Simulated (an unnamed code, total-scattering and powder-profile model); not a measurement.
# What does this PDF say?

The sample is crystalline InAgSeO. G(r) = 4πr[ρ(r) − ρ₀] is calculated in real space: each pair gives a Gaussian of variance (Ui + Uj)(1 − δ₂/r² + Qbroad²r²) and weight bi bj/⟨b⟩², damped by exp(−(Qdamp r)²/2) and cut at Qmax. Settings: X-ray weights (bi = Z), Uiso In 0.0092, Ag 0.0087, Se 0.0121, O 0.0134 Å², Qmax 27 Å⁻¹, Qdamp 0.06 Å⁻¹, Qbroad 0.01 Å⁻¹, δ₂ 2.5 Å², r up to 15.0 Å.

r (Å), G (Å⁻²) and a bar:
```
     1.00      -0.58 #######
     1.20      -0.69 ######
     1.40      -0.81 #####
     1.60      -0.92 #####
     1.80      -1.03 ####
     2.00      -0.78 ######
     2.20      -0.85 #####
     2.40      -0.57 #######
     2.60       1.82 ####################
     2.80       0.00 ##########
     3.00      -0.91 #####
     3.20      -1.12 ####
     3.40      -1.14 ####
     3.60       0.87 ###############
     3.80      -0.33 ########
     4.00       1.62 ###################
     4.20       3.58 ##############################
     4.40       1.27 #################
     4.60      -1.08 ####
     4.80      -0.18 #########
     5.00      -0.38 ########
     5.20      -0.69 ######
     5.40      -0.48 #######
     5.60      -1.78 
     5.80      -1.50 ##
     6.00      -0.52 #######
     6.20      -0.57 #######
     6.40      -0.33 ########
     6.60       2.51 ########################
     6.80       1.64 ###################
     7.00       0.58 #############
     7.20       0.37 ############
     7.40       0.05 ##########
     7.60      -0.66 ######
     7.80      -0.15 #########
     8.20       1.10 ################
     8.40      -0.14 #########
     8.60      -0.13 #########
     8.80      -0.68 ######
     9.00      -1.68 #
     9.20      -1.35 ##
     9.40      -0.28 ########
     9.60       0.40 ############
     9.80       0.30 ############
    10.00       0.84 ###############
    10.20       0.17 ###########
    10.40      -0.12 #########
    10.60       0.81 ###############
    10.80       2.59 ########################
    11.00       1.62 ###################
    11.20      -1.21 ###
    11.40      -1.00 ####
    11.60      -1.03 ####
    11.80      -0.83 #####
    12.00      -1.47 ##
    12.20       0.14 ###########
    12.40       0.40 ############
    12.60      -0.41 ########
    12.80      -1.22 ###
    13.00      -0.70 ######
    13.20       1.75 ####################
    13.40       2.44 ########################
    13.60      -0.02 ##########
    13.80       0.48 #############
    14.00      -0.18 #########
    14.20      -0.78 ######
    14.40       0.62 #############
    14.60       0.91 ###############
    14.80       0.31 ############
    15.00      -0.33 ########
```

**Question.** Assign the peaks at low r and give the coordination.

| maximum (Å) | G (Å⁻²) | heaviest pairs near it |
| --- | --- | --- |
| 2.09 | -0.6 | In–O 2.103 Å, 2 per In on average |
| 2.63 | 1.9 | In–Se 2.601 Å, 2 per In on average; Ag–Se 2.696 Å, 2 per Ag on average |
| 3.61 | 0.9 | In–Ag 3.622 Å, 2 per In on average; In–In 3.560 Å, 2 per In on average |
| 4.18 | 3.6 | In–Ag 4.107 to 4.287 Å, 6 per In on average; In–Se 4.258 Å, 2 per In on average; In–In 4.243 Å, 2 per In on average |

Weights bi bj/⟨b⟩² an atom pair: In–In 2.02, In–Ag 1.93, In–Se 1.40, In–O 0.33, Ag–Ag 1.86, Ag–Se 1.34, Ag–O 0.32, Se–Se 0.97, Se–O 0.23, O–O 0.05.

Further pairs under 3.3 Å, not among the heaviest above: Ag–O 2.490 Å, 2 per Ag; Ag–Ag 3.095 Å, 2 per Ag.

Some elements scatter nearly alike (In and Ag), so their split among the neighbours comes from the model, not from G(r).

Below the shortest distance G follows −4πρ₀r with ρ₀ = 0.0460 Å⁻³, a slope of -0.578 Å⁻³. The cut at Qmax adds ripples of period 2π/Qmax = 0.23 Å.

The structure:

Space group I2_12_12_1 (no. 24), a = 5.3946 Å, b = 6.1418 Å, c = 10.5051 Å.

| site | atom | x | y | z |
| --- | --- | --- | --- | --- |
| 4c | In | 0 | 3/4 | 0.6106 |
| 4c | Ag | 1/2 | 1/4 | 0.5722 |
| 4a | Se | 0.2788 | 0 | 3/4 |
| 4b | O | 3/4 | 0.0677 | 0 |

The structure is made up (other elements in a known structure type) and was relaxed with DFT (PBE) in that symmetry; it need not be stable.

Measured cost: 4.1 min on 4 threads of Arm Neoverse V1, shared host (unnamed code, cell relaxation, PBE, InAgSeO, 8 atoms, k-mesh 7×7×7, cutoff 420 eV).

[Logs are printed without paths, hosts, clocks, repeated set-up lines and the standing remarks that a program may print on its own settings, such as how far it seeks lower states.]

[A formula made up here can match a known compound.]
